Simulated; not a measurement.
# Simulated STM of Cr monolayer on Al(100), started ferromagnetic, part 3 of 3

Aim: Tersoff-Hamann images and vacuum spectra of Cr monolayer on Al(100), started ferromagnetic.

Plane-wave DFT, PBE, built-in PAW (the session's first sound run).

So far, work function, upper face (eV): step 2 (relaxing the slab) 3.92.

In doubt: warnings of the run leave room for a lower electronic state, so energies may not be the lowest and differences between runs may mislead.

**3. Band densities for the images (continued)**

Level of this step: plane-wave DFT, PBE, built-in PAW; Tersoff-Hamann images.

Spin density in the ca plane at fractional y = 0.000, with atoms of Al and Cr within 0.2 Å of it.

Ten even steps from '0' (0.0 e/Å³) to '9' (3.9 e/Å³), each cell a mean:
```
00000000000000000000000276200000000000000000
00000000000000000000000011000000000000000000
00000000000000000000000000000000000000000000
00000000000000000000000000000000000000000000
00000000000000000000000000000000000000000000
00000000000000000000000000000000000000000000
00000000000000000000000000000000000000000000
00000000000000000000000000000000000000000000
00000000000000000000000000000000000000000000
00000000000000000000000143100000000000000000
00000000000000000000000399300000000000000000
```
Columns run along c (16.0 Å, from fractional 0.30 to 0.94 of the cell), rows up along a (4.0 Å). Atoms in or near the plane, at fractional coordinates: Al at (0.34, 0.00), Al at (0.42, 0.50), Al at (0.50, 0.00), Al at (0.59, 0.50), Cr at (0.65, 0.00).

Band density in the ca plane at fractional y = 0.000, with atoms of Al and Cr within 0.2 Å of it.

Ten steps, logarithmic in the rise over the least value, from '0' (0.00 Å⁻³) to '9' (0.13 Å⁻³), each cell a mean:
```
33111111111211012211113699632100000000000000
23222221111221122211112477432100000000000000
22222222122222222222112344321100000000000000
11112222112211122221111222221100000000000000
11111221001211112221011122211100000000000000
11111221001211112220001112211100000000000000
11111221112211112221111122221100000000000000
12222222112221222222112233221100000000000000
22222221112222222221112455422100000000000000
33211221111221112211112588532100000000000000
32101111111210011211113799632110000000000000
```
Columns run along c (16.0 Å, from fractional 0.30 to 0.94 of the cell), rows up along a (4.0 Å). Atoms in or near the plane, at fractional coordinates: Al at (0.34, 0.00), Al at (0.42, 0.50), Al at (0.50, 0.00), Al at (0.59, 0.50), Cr at (0.65, 0.00).

Band density in the ca plane at fractional y = 0.000, with atoms of Al and Cr within 0.2 Å of it.

Ten steps, logarithmic in the rise over the least value, from '0' (0.00 × 1e-1 Å⁻³) to '9' (7.95 × 1e-1 Å⁻³), each cell a mean:
```
22101221111221011111113699631100000000000000
22211222111222122111123577521100000000000000
12222222222222222211122344321000000000000000
11111122112221112221112222211000000000000000
11111121001221112210011111111000000000000000
01111121001221112210001111111000000000000000
11111121112221112221111222211000000000000000
11211222122222222221122233221000000000000000
22222222112222222111122455421000000000000000
22111221111221112111113688531100000000000000
22101221111221011111113799631100000000000000
```
Columns run along c (16.0 Å, from fractional 0.30 to 0.94 of the cell), rows up along a (4.0 Å). Atoms in or near the plane, at fractional coordinates: Al at (0.34, 0.00), Al at (0.42, 0.50), Al at (0.50, 0.00), Al at (0.59, 0.50), Cr at (0.65, 0.00).

By hand: a state at energy E under a flat barrier decays with κ = 0.512 √(barrier in eV) Å⁻¹. For the window at +0.1 V the mean barrier is 3.91 − (+0.05) = 3.86 eV, so κ = 1.01 Å⁻¹ for states at the zone centre; the fit gives 1.04 Å⁻¹. It is larger, as for states with momentum along the surface, which decay faster.

Over the biases and setpoints the corrugation runs from 0.0038 to 0.087 Å.

**4. A changed input**

A run with a changed input: it repeats the earlier run that gave the images with kpoints.mp_grid.grid from [16, 16, 1] to [4, 4, 1]; its output block differs too.

The input, input.yaml:

```yaml
crystal:
  lattice:
    - [4.05, 0.0, 0.0]
    - [0.0, 4.05, 0.0]
    - [0.0, 0.0, 25.1]
  atoms:
    - { symbol: Al, position: [0.0, 0.0, 0.3386454183] }
    - { symbol: Al, position: [0.5, 0.5, 0.3386454183] }
    - { symbol: Al, position: [0.0, 0.5, 0.4193227092] }
    - { symbol: Al, position: [0.5, 0.0, 0.4193227092] }
    - { symbol: Al, position: [0.0, 0.0, 0.5018678863] }
    - { symbol: Al, position: [0.5, 0.5, 0.5018678863] }
    - { symbol: Al, position: [0.0, 0.5, 0.5857313565] }
    - { symbol: Al, position: [0.5, 0.0, 0.5857313565] }
    - { symbol: Cr, position: [0.0, 0.0, 0.6544048848], spin: 3.0 }
    - { symbol: Cr, position: [0.5, 0.5, 0.6544048848], spin: 3.0 }
magnetization:
  spin_polarized: true
kpoints:
  mp_grid: { grid: [4, 4, 1] }
hamiltonian:
  xc: pbe
scf:
  occupations: { method: fermi_dirac, width: 0.05 }
  convergence: { dr2_threshold: 1.0e-09 }
  n_extra_bands: 22
efield:
  axis: 3
  dipole_correction: true
  ramp_position: 0.97
  ramp_width: 0.06
output:
  band_densities: [{ e_range: [-0.5, 0] }, { e_range: [0, 0.5] }]
  write_potential: true
  write_density: true
  volumetric_format: npy
```

Run with:

```bash
$ dft run input.yaml --threads 2 --pin off --max-ram 3072MiB --backend cpu --events-out ev --progress --plain --runs-dir out
```

Numbers of over 12 decimals in the logs are rounded to 6 here.

The log of the run:

```text
[...]
Crystal: 10 atoms, lattice volume = 411.703 Å³
Basis set: ecut = 420 eV, 8099 PW (Γ)
Bands: 48, of which v1, the nominal top of the filled ones, is band 26 counted from 1 (25 counted from 0)
Symmetry: 16 space group operations
k-points: 6 of 16
[...]
Starting moments: Σ|m| = 6 μB on 2 of 10 sites
[...]
SCF iter   1: F=—  HF=-11054.230882 eV  |F-HF|=—  |Δ(HF+E_count)|=         —  Δρ=3.90e-2 (↑3.90e-2 ↓1.80e-2)  dr2=3.98e1  dr2_m=6.92e-1  M=4.530 μB ∫|m|=4.857 μB  β_m=1.00  ethr=3.10e-3  p=0.000 e·Å  D=4.72e-7 V/Å  ΔV_dip=-0.00 eV  dr2_dipole=2.21e0  V_vac-E_F(+/−)=6.55/6.55 eV  ⟨swp⟩=9.1  Hψ=3170  notcnv=0  defer=34
[...]
SCF iter  13: F=-11051.098707 eV  HF=-11051.098707 eV  |F-HF|=8.19e-11  |Δ(HF+E_count)|=   5.05e-9  Δρ=2.34e-7 (↑2.34e-7 ↓1.71e-7)  dr2=5.86e-10  dr2_m=9.43e-11  M=7.703 μB ∫|m|=8.172 μB  ethr=1.92e-12  p=0.052 e·Å  D=2.31e-2 V/Å  ΔV_dip=-0.58 eV  dr2_dipole=1.75e-11  V_vac-E_F(+/−)=3.84/4.42 eV  ⟨swp⟩=23.6  Hψ=3984  notcnv=0
SCF 1 converged in 13 iterations: F = -11051.098707 eV  dr2 = 5.86e-10
[...]
SCF converged after 13 iterations
Magnetization: 7.7033 μB (29.8517 up, 22.1483 down)
Absolute magnetization: 8.1753 μB (∫|ρ↑−ρ↓|, with the PAW one-centre terms)
[...]
Per-site moments (μB) at R_I (Å): [(0.025040, 1.181310), (0.025040, 1.181310), (0.033355, 1.181310), (0.033355, 1.181310), (0.023615, 1.181310), (0.023615, 1.181310), (-0.062078, 1.096954), (-0.062078, 1.096954), (3.309225, 1.096954), (3.309225, 1.096954)]
Free energy (F): -11051.098707 eV
[...]
Internal energy: -11051.048947 eV  (E = F + TS)
E sigma→0 (E₀):  -11051.073827 eV
Entropy (-TS):   -0.049759 eV (-4.976 meV/atom)
Fermi energy:    1.121101 eV
Dipole field:    D = 0.023065 V/Å  (p = 0.052479 e·Å, saw-weighted, corrected)
Work function:   Φ+ = 3.8446 eV   Φ− = 4.4236 eV
[...]
--- Band table (eV; the first three rows and the last of 12) ---
  k-point 0 ↑: bands = [... 22 lower, 0.3609, 0.3922, 0.4408, 0.4408, 0.5042, 0.5042, 1.1706, 1.6679, ... 18 higher]
  k-point 1 ↑: bands = [... 22 lower, -0.1930, 0.2589, 0.3324, 0.7091, 0.8548, 0.9224, 1.0888, 1.3490, ... 18 higher]
  k-point 2 ↑: bands = [... 22 lower, -0.0298, -0.0298, 0.2830, 0.2830, 0.7536, 0.7536, 1.0689, 1.0689, ... 18 higher]
  k-point 5 ↓: bands = [... 22 lower, 0.2559, 0.2559, 1.7091, 1.7091, 1.9789, 1.9789, 2.9931, 2.9931, ... 18 higher]
--- Band densities, each state counted as filled ---
  window                                       electrons  max residual (eV)  cut levels
  e_range: [-0.5, 0]                 2.125000 + 1.750000             4.5e-6           0
  e_range: [0, 0.5]                  1.312500 + 2.000000             2.0e-5           0
```

Elapsed: 44 s, on 2 threads of Arm Neoverse N1, shared host; peak memory 0.72 GiB; 68 s of CPU time.

```
                                                   quantity  this run  earlier run  difference
                             work function, upper face (eV)     3.845        3.915      -0.070
                             work function, lower face (eV)     4.424        4.353       0.071
                              dipole along the normal (e·Å)   0.05248      0.03972       0.013
                                          total moment (μB)     7.703        7.633       0.071
                             decay constant at -0.5 V (Å⁻¹)     1.071        1.015       0.056
               corrugation at -0.5 V, setpoint from 3 Å (Å)  0.009968      0.03450      -0.025
corrugation at -0.5 V, setpoint from 3 Å, polarised tip (Å)   0.07778      0.07420      0.0036
                             decay constant at +0.5 V (Å⁻¹)    0.9715        1.024      -0.052
               corrugation at +0.5 V, setpoint from 3 Å (Å)    0.1026      0.05270       0.050
```

What moves beyond 0.01 in its unit (for the dipole 0.5 % and 5e-5 e·Å, for corrugations under 0.1 Å a tenth of their size): dipole along the normal (+0.0128 e·Å), corrugation at +0.5 V, setpoint from 3 Å (+0.0499 Å), corrugation at -0.5 V, setpoint from 3 Å (-0.0245 Å), work function, lower face (+0.0708 eV) and work function, upper face (-0.0699 eV), among others.

The change shows in the results, which are not taken further.

**5. The same run with other settings**

An input spoilt on purpose, to show how the run answers: it repeats the earlier run that gave the images with scf.occupations from method: fermi_dirac, width: 0.05 to method: fermi_dirac, width: 5.0, and scf.max_iter set to 60; its output block differs too.

Edit input.yaml of step 4 so:

```diff
@@ -19,3 +19,3 @@
 kpoints:
-  mp_grid: { grid: [4, 4, 1] }
+  mp_grid: { grid: [16, 16, 1] }
 hamiltonian:
@@ -23,5 +23,6 @@
 scf:
-  occupations: { method: fermi_dirac, width: 0.05 }
+  occupations: { method: fermi_dirac, width: 5.0 }
   convergence: { dr2_threshold: 1.0e-09 }
   n_extra_bands: 22
+  max_iter: 60
 efield:
```

The log of the run:

```text
scf.n_extra_bands = 22 over 26 filled bands (N_el = 52.0): the run solves 48 bands
Engine: dft, aarch64-unknown-linux-gnu
Pseudopotentials: kind: paw
Pseudopotential: Al, paw, valence charge 3, recommended cutoff 420 eV (normal), Al.paw
Pseudopotential: Cr, paw, valence charge 14, recommended cutoff 420 eV (normal), Cr.paw
Functional definition: PBE
  parameter kappa = 0.804
  parameter beta = 0.066725
  exchange = pbe_x(kappa = kappa, mu = beta*pi^2/3)
  correlation = pbe_c(beta = beta)
Crystal: 10 atoms, lattice volume = 411.703 Å³
Basis set: ecut = 420 eV, 8099 PW (Γ)
Bands: 48, of which v1, the nominal top of the filled ones, is band 26 counted from 1 (25 counted from 0)
Symmetry: 16 space group operations
k-points: 45 of 256
Non-local potential: Al, projectors of the file, l = 0: 2, l = 1: 2, l = 2: 1
Non-local potential: Cr, projectors of the file, l = 0: 3, l = 1: 2, l = 2: 3, l = 3: 1
PAW form: soft (Blöchl's): semilocal exchange-correlation on the pseudo side does not see the compensation charge
PAW one-centre angular grid: Al, 110 points (default); XC on 64 Gauss nodes
PAW one-centre angular grid: Cr, 590 points (default); XC on 64 Gauss nodes
Initial density: superposition of atomic densities (neutral atoms: chi_scale 0, normalization atom)
Starting moments: Σ|m| = 6 μB on 2 of 10 sites
Initial wavefunctions: pseudopotential atomic-orbital guess
Functional: x = pbe(κ = 0.804, μ = 0.219515), c = pbe(β = 0.066725)
SCF iter   1: F=—  HF=-11228.915314 eV  |F-HF|=—  |Δ(HF+E_count)|=         —  Δρ=6.82e-2 (↑6.82e-2 ↓3.31e-2)  dr2=1.93e1  dr2_m=9.46e0  M=0.473 μB ∫|m|=0.825 μB  β_m=0.33  ethr=3.10e-3  p=0.000 e·Å  D=4.72e-7 V/Å  ΔV_dip=-0.00 eV  dr2_dipole=4.55e0  V_vac-E_F(+/−)=7.29/7.29 eV  ⟨swp⟩=8.9  Hψ=23056  notcnv=0
Mixer restart at iter 1: flushing history
efield: sawtooth ramp at fractional position 0.9700 (set: `efield.ramp_position`, or a place that a band, a saddle search or an elastic batch's reference lends), width 0.0600; the density the first Hamiltonian is built on has a dipole p = 0.000 e·Å; the dipole correction subtracts the counter field D = 4.72e-7 V/Å, which shifts the + side's vacuum level by -0.00 eV against the − side's; the planar-averaged density in the ramp window peaks in size at 5.3e-6 e/Å³
preconditioner: auto → LDOS  [metal: Δε(μ)=0.008 eV  Ē_g=7.188 eV  σ=5.000 eV  W_gap=0.00  n_scr=50 (ndim 8)  ℏωp=11.0 eV  f_vac=0.494  D(μ)=3.41/eV (n_scr^D=8)]
spin=Collinear: LDOS preconditioning applied to the charge; magnetization (m = ρ↑ − ρ↓) channel mixes plain (no charge-response kernel on spin).
SCF iter   2: F=—  HF=-11227.858285 eV  |F-HF|=—  |Δ(HF+E_count)|=    1.06e0  Δρ=4.44e-2 (↑4.44e-2 ↓2.89e-2)  dr2=5.95e0  dr2_m=5.00e0  M=0.308 μB ∫|m|=0.529 μB  β_m=0.64  ethr=3.10e-3  p=0.006 e·Å  D=2.49e-3 V/Å  ΔV_dip=-0.06 eV  dr2_dipole=1.41e0  V_vac-E_F(+/−)=7.89/7.96 eV  ⟨swp⟩=3.4  Hψ=10905  notcnv=0
[...]
SCF iter   6: F=—  HF=-11226.918601 eV  |F-HF|=—  |Δ(HF+E_count)|=   1.64e-3  Δρ=1.31e-4 (↑1.10e-4 ↓1.31e-4)  dr2=9.61e-5  dr2_m=5.08e-5  M=-0.000 μB ∫|m|=0.014 μB  β_m=0.63  ethr=1.06e-5  p=0.007 e·Å  D=3.22e-3 V/Å  ΔV_dip=-0.08 eV  dr2_dipole=2.73e-6  V_vac-E_F(+/−)=8.65/8.73 eV  ⟨swp⟩=3.6  Hψ=6528  notcnv=0
SCF iter   7: F=—  HF=-11226.924895 eV  |F-HF|=—  |Δ(HF+E_count)|=   6.29e-3  Δρ=5.07e-5 (↑5.07e-5 ↓3.88e-5)  dr2=6.71e-4  dr2_m=1.73e-6  M=-0.001 μB ∫|m|=0.002 μB  β_m=0.63  ethr=1.85e-7  p=0.010 e·Å  D=4.48e-3 V/Å  ΔV_dip=-0.11 eV  dr2_dipole=1.78e-5  V_vac-E_F(+/−)=8.60/8.72 eV  ⟨swp⟩=8.5  Hψ=12843  notcnv=1
SCF iter   8: F=—  HF=-11226.924823 eV  |F-HF|=—  |Δ(HF+E_count)|=   7.17e-5  Δρ=3.84e-5 (↑3.84e-5 ↓2.57e-5)  dr2=2.85e-4  dr2_m=1.05e-6  M=-0.001 μB ∫|m|=0.002 μB  β_m=0.81  ethr=1.85e-7  p=0.011 e·Å  D=4.92e-3 V/Å  ΔV_dip=-0.12 eV  dr2_dipole=3.95e-5  V_vac-E_F(+/−)=8.57/8.69 eV  ⟨swp⟩=3.0  Hψ=6557  notcnv=0
SCF iter   9: F=—  HF=-11226.924790 eV  |F-HF|=—  |Δ(HF+E_count)|=   3.30e-5  Δρ=1.92e-5 (↑1.92e-5 ↓1.39e-5)  dr2=6.94e-5  dr2_m=1.76e-7  M=0.000 μB ∫|m|=0.001 μB  β_m=0.71  ethr=1.85e-7  p=0.015 e·Å  D=6.63e-3 V/Å  ΔV_dip=-0.17 eV  dr2_dipole=5.18e-6  V_vac-E_F(+/−)=8.47/8.64 eV  ⟨swp⟩=5.6  Hψ=10088  notcnv=0
[...]
SCF iter  24: F=—  HF=-11226.926057 eV  |F-HF|=—  |Δ(HF+E_count)|=   6.07e-7  Δρ=6.83e-6 (↑3.21e-6 ↓6.83e-6)  dr2=1.11e-6  dr2_m=4.92e-8  M=0.000 μB ∫|m|=0.000 μB  β_m=0.70  ethr=2.03e-9  p=0.022 e·Å  D=9.69e-3 V/Å  ΔV_dip=-0.24 eV  dr2_dipole=2.49e-7  V_vac-E_F(+/−)=8.35/8.60 eV  ⟨swp⟩=3.3  Hψ=8768  notcnv=0
SCF iter  25: F=—  HF=-11226.926058 eV  |F-HF|=—  |Δ(HF+E_count)|=   2.81e-7  Δρ=1.12e-6 (↑8.83e-7 ↓1.12e-6)  dr2=3.69e-8  dr2_m=2.25e-9  M=-0.000 μB ∫|m|=0.000 μB  β_m=0.72  ethr=2.03e-9  p=0.022 e·Å  D=9.65e-3 V/Å  ΔV_dip=-0.24 eV  dr2_dipole=2.06e-8  V_vac-E_F(+/−)=8.35/8.60 eV  ⟨swp⟩=3.0  Hψ=7915  notcnv=0
SCF iter  26: F=—  HF=-11226.926058 eV  |F-HF|=—  |Δ(HF+E_count)|=   1.96e-8  Δρ=5.08e-7 (↑4.30e-7 ↓5.08e-7)  dr2=1.01e-8  dr2_m=3.29e-10  M=-0.000 μB ∫|m|=0.000 μB  β_m=0.77  ethr=7.09e-11  p=0.022 e·Å  D=9.66e-3 V/Å  ΔV_dip=-0.24 eV  dr2_dipole=1.93e-9  V_vac-E_F(+/−)=8.35/8.60 eV  ⟨swp⟩=5.2  Hψ=8820  notcnv=0
SCF iter  27: F=—  HF=-11226.926058 eV  |F-HF|=—  |Δ(HF+E_count)|=   3.24e-9  Δρ=1.35e-7 (↑1.35e-7 ↓1.13e-7)  dr2=1.39e-9  dr2_m=3.36e-11  M=-0.000 μB ∫|m|=0.000 μB  β_m=0.75  ethr=1.94e-11  p=0.022 e·Å  D=9.66e-3 V/Å  ΔV_dip=-0.24 eV  dr2_dipole=8.49e-10  V_vac-E_F(+/−)=8.35/8.60 eV  ⟨swp⟩=4.3  Hψ=8539  notcnv=1
SCF iter  28: F=-11226.926058 eV  HF=-11226.926058 eV  |F-HF|=5.57e-10  |Δ(HF+E_count)|=  4.04e-10  Δρ=9.75e-8 (↑8.81e-8 ↓9.75e-8)  dr2=4.83e-10  dr2_m=1.92e-12  M=-0.000 μB ∫|m|=0.000 μB  ethr=1.92e-12  p=0.022 e·Å  D=9.66e-3 V/Å  ΔV_dip=-0.24 eV  dr2_dipole=7.21e-11  V_vac-E_F(+/−)=8.35/8.60 eV  ⟨swp⟩=1.0  Hψ=13936  notcnv=0
WARN: efield: at this solve's end the planar-averaged density reaches 4.29e-5 e/Å³ inside the ramp window [0.9302, 0.0698] (bound 1e-5 e/Å³); by the running means of the window's planes the mean density over a ramp is at most 4.20e-5 e/Å³, which is held to the bound (the quickstart, § The vacuum guard, A window that rings); the window's nearer edge stands 6.75 Å from this solve's nearest atom along the axis. Its work [...]
SCF 1 converged in 28 iterations: F = -11226.926058 eV  dr2 = 4.83e-10
[...]
```

Wall time 10 min (2 threads); peak memory 1.9 GiB.

The run was cut off at the time limit after its SCF loop had closed; no result of it is taken.

The fault put into the input: a smearing of electronvolts.

**6. Outcome**

```json
{"work function": "3.91 eV", "filled states, sample bias -0.1 V, setpoint the mean density at 3 Å": "corrugation 0.064 Å, highest over Cr", "filled states, sample bias -0.1 V, setpoint the mean density at 4.5 Å": "corrugation 0.011 Å, highest over Cr", "filled states, sample bias -0.5 V, setpoint the mean density at 3 Å": "corrugation 0.035 Å, highest over Cr", "filled states, sample bias -0.5 V, setpoint the mean density at 4.5 Å": "corrugation 0.0058 Å, too flat to name a site", "filled states, sample bias -1 V, setpoint the mean density at 3 Å": "corrugation 0.087 Å, highest over Cr", "filled states, sample bias -1 V, setpoint the mean density at 4.5 Å": "corrugation 0.018 Å, highest over Cr", "empty states, sample bias +0.1 V, setpoint the mean density at 3 Å": "corrugation 0.086 Å, highest over Cr", "empty states, sample bias +0.1 V, setpoint the mean density at 4.5 Å": "corrugation 0.020 Å, highest over Cr", "empty states, sample bias +0.5 V, setpoint the mean density at 3 Å": "corrugation 0.053 Å, highest over Cr", "empty states, sample bias +0.5 V, setpoint the mean density at 4.5 Å": "corrugation 0.013 Å, highest over Cr", "empty states, sample bias +1 V, setpoint the mean density at 3 Å": "corrugation 0.0038 Å, too flat to name a site", "empty states, sample bias +1 V, setpoint the mean density at 4.5 Å": "corrugation 0.0046 Å, too flat to name a site"}
```

The bright spots lie over Cr in the filled states and over Cr in the empty states, with corrugations from 0.0038 to 0.087 Å. Between 3 and 5 Å the density falls as exp(−2κz) with κ from 0.92 to 1.05 Å⁻¹, so the current drops by a factor of 6.3 to 8.2 per ångström. A spin-polarised tip changes the corrugation; over all biases run the largest change is from 0.053 to 0.11 Å. Windows of 0.1 eV or less hold few states of the mesh, so their images are sensitive to sampling. The Tersoff-Hamann model takes an s-wave tip and leaves out forces between tip and sample. The in-plane cell was held at the value typed in, not relaxed. The program found another magnetic order that lies lower in at least one run, so the order shown is not the ground state. The program flags that a lower electronic or magnetic state may exist in some of these runs, so differences between them are in doubt.

[Logs are printed without paths, hosts, clocks, repeated set-up lines and the standing remarks that a program may print on its own settings, such as how far it seeks lower states.]

[Hosts, paths, dates, database ids (printed as entryN), source tags and the programs' standing remarks are cut or masked in the printed files.]
